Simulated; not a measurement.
**CuCl (honeycomb monolayer): the G0W0 gap against the k mesh**

How dense a mesh does GW need for CuCl (honeycomb monolayer), and how does the time grow?

Method: G0W0 on PBE, plane waves, PAW.

Most raw output is cut from this account.

In doubt: one-shot GW on d or f shells is unsure, so the values of those runs are not to be relied on.

### Step 1. The starting structure

The cell holds 2 atoms: 1 Cu and 1 Cl. Cell: a = 3.880 Å, b = 3.880 Å, c = 23.200 Å, α = 90.0°, β = 90.0°, γ = 120.0°. Vacuum lies along c.

Coordinates:

```cif
data_structure
_symmetry_space_group_name_H-M 'P 1'
_symmetry_Int_Tables_number 1
_cell_length_a 3.8799
_cell_length_b 3.8799
_cell_length_c 23.2000
_cell_angle_alpha 90.000
_cell_angle_beta 90.000
_cell_angle_gamma 120.000
_cell_volume 302.45
loop_
_atom_site_label
_atom_site_type_symbol
_atom_site_fract_x
_atom_site_fract_y
_atom_site_fract_z
_atom_site_occupancy
Cu1 Cu 0.33333 0.66667 0.50008 1
Cl2 Cl 0.66667 0.33333 0.49992 1
```

The structure was relaxed with PBE. The runs that relaxed it are not among those shown. The default PAW set here is soft_2. Its files were made with PBE. The Coulomb interaction is cut off across the vacuum.

### Step 2. The 3×3×1 mesh

G0W0 replaces the xc potential by the self-energy, built once from these orbitals. Only a window of levels is corrected, while the sums run over the empty bands that the input names.

input.yaml

```yaml
crystal:
  lattice:
    - [3.8798615534, 0.0, 0.0]
    - [-1.9399307767, 3.3600586684, 0.0]
    - [0.0, 0.0, 23.2]
  atoms:
    - { symbol: Cu, position: [0.3333333333, 0.6666666667, 0.5000762377] }
    - { symbol: Cl, position: [0.6666666667, 0.3333333333, 0.4999237623] }
  periodic: [true, true, false]
kpoints:
  mp_grid: { grid: [3, 3, 1] }
hamiltonian:
  xc: pbe
scf:
  occupations: { method: fixed }
gw:
  n_empty_bands: 186
  ecut_chi: 42.0
  qp_bands: [v2, c2]
  qp_kpoints: band_edges
  screening: { model: contour_deformation }
```

Run with:

```console
dft run input.yaml --threads 8 --pin off --max-ram 13824MiB --backend cpu --events-out ev --progress --plain --runs-dir out
```

The job ended after 6.3 s (8 threads of Arm Neoverse V1, shared host; peak memory 1.2 GiB; 37 s of CPU time).

Numbers from this step:

* bands summed: 199
* plane waves in the screening matrix: 181
* q-points in the mesh: 9
* G0W0 gap on the mesh: 2.725 eV
* k of the valence top: 0, 0, 0
* k of the conduction bottom: 0, 0, 0
* starting gap on the mesh: 1.141 eV
* Z at the valence top: 0.5863
* Z at the conduction bottom: 0.6489
* least direct G0W0 gap on the computed points: 2.725 eV

The gap on the mesh goes from 1.14 eV to 2.73 eV, a correction of +1.58 eV. The program marks an edge row as in doubt. Between the two edge states, bare exchange in place of the xc potential would open the gap by 12.16 eV, and correlation takes back 10.57 eV.

### Step 3. The 6×6×1 mesh

Only the mesh changes. It samples the long-range screening, which converges on its own terms.

input.yaml: that of step 2 with these lines changed.

```diff
@@ -10,3 +10,3 @@
 kpoints:
-  mp_grid: { grid: [3, 3, 1] }
+  mp_grid: { grid: [6, 6, 1] }
 hamiltonian:
```

Elapsed: 19 s, on 8 threads; peak memory 2.3 GiB.

This step gave:

```yaml
bands_summed: 199
plane_waves_in_the_screening_matrix: 181
q_points_in_the_mesh: 36
g0w0_gap_on_the_mesh: 4.044 eV
k_of_the_valence_top: 0, 0, 0
k_of_the_conduction_bottom: 0, 0, 0
starting_gap_on_the_mesh: 1.163 eV
z_at_the_valence_top: 0.6789
z_at_the_conduction_bottom: 0.7619
least_direct_g0w0_gap_on_the_computed_points: 4.044 eV
```

Against the run with 3×3×1 mesh, 186 empty bands, screening to 42 eV, the gap moves by +1.32 eV, while the start moved by +0.02 eV.

### Step 4. The 9×9×1 mesh

input.yaml: that of step 3 with these lines changed.

```diff
@@ -10,3 +10,3 @@
 kpoints:
-  mp_grid: { grid: [6, 6, 1] }
+  mp_grid: { grid: [9, 9, 1] }
 hamiltonian:
```

The job ended after 64 s (8 threads; peak memory 2.5 GiB; 7.9 min of CPU time).

This step gave:

* bands summed: 199
* plane waves in the screening matrix: 181
* G0W0 gap on the mesh: 4.232 eV
* k of the valence top: 0, 0, 0
* k of the conduction bottom: 0, 0, 0
* starting gap on the mesh: 1.165 eV
* least direct G0W0 gap on the computed points: 4.232 eV

Against the run with 6×6×1 mesh, 186 empty bands, screening to 42 eV, the gap moves by +0.19 eV.

### Step 5. The meshes together

Times are wall times on 8 threads of Arm Neoverse V1, shared host, good to a factor of about two.

```
 mesh  points  irreducible  start (eV)  G0W0 (eV)  shift (eV)  mean of 1 + 4πα/V (set by the cell height)   time
3×3×1       9            3       1.141      2.725      +1.585                                        2.26  6.3 s
6×6×1      36            7       1.163      4.044      +2.881                                        1.58   19 s
9×9×1      81           12       1.165      4.232      +3.067                                        1.49   64 s
```

### Step 6. Summary of results

```
3×3×1    : 2.725 eV (shift +1.585)
6×6×1    : 4.044 eV (shift +2.881)
9×9×1    : 4.232 eV (shift +3.067)
settings : PBE start, 186 empty bands, 42 eV
```

What this shows: The shift is +1.58 eV on 3×3×1 and +3.07 eV on 9×9×1; the last step moves it by +0.186 eV. The mean of 1 + 4πα/V (set by the cell height) ranges from 1.49 to 2.26 and ends at 1.49; the coarsest mesh overstates it. From 9 to 81 points the time grows 10-fold. Bands and cutoff are modest here, so the values stand off the basis limit. The mesh in the plane is coarse for a sheet; gap and any exciton binding can still move on denser ones. A d shell, filled or nearly so, lies near the gap. One-shot GW converges very slowly in bands there, not always from below, and on a semilocal start the gap tends to come out low; starts rich in exact exchange can overshoot instead. The program marks a band-edge row as in doubt, so the gap is less sure than its digits.

[Paths, hosts, dates, memory and timing lines, banners, echoed tables and standing remarks are left out of the program output.]

[Logs are printed without paths, hosts, clocks, repeated set-up lines and the standing remarks that a program may print on its own settings, such as how far it seeks lower states.]

[Runs of the session that timed out or met a known fault of the program may be left out.]

[Cells called generated may have been cut or substituted from an entry of the Crystallography Open Database or the Materials Project.]

[Hosts, paths, dates, database ids (printed as entryN), source tags and the programs' standing remarks are cut or masked in the printed files.]
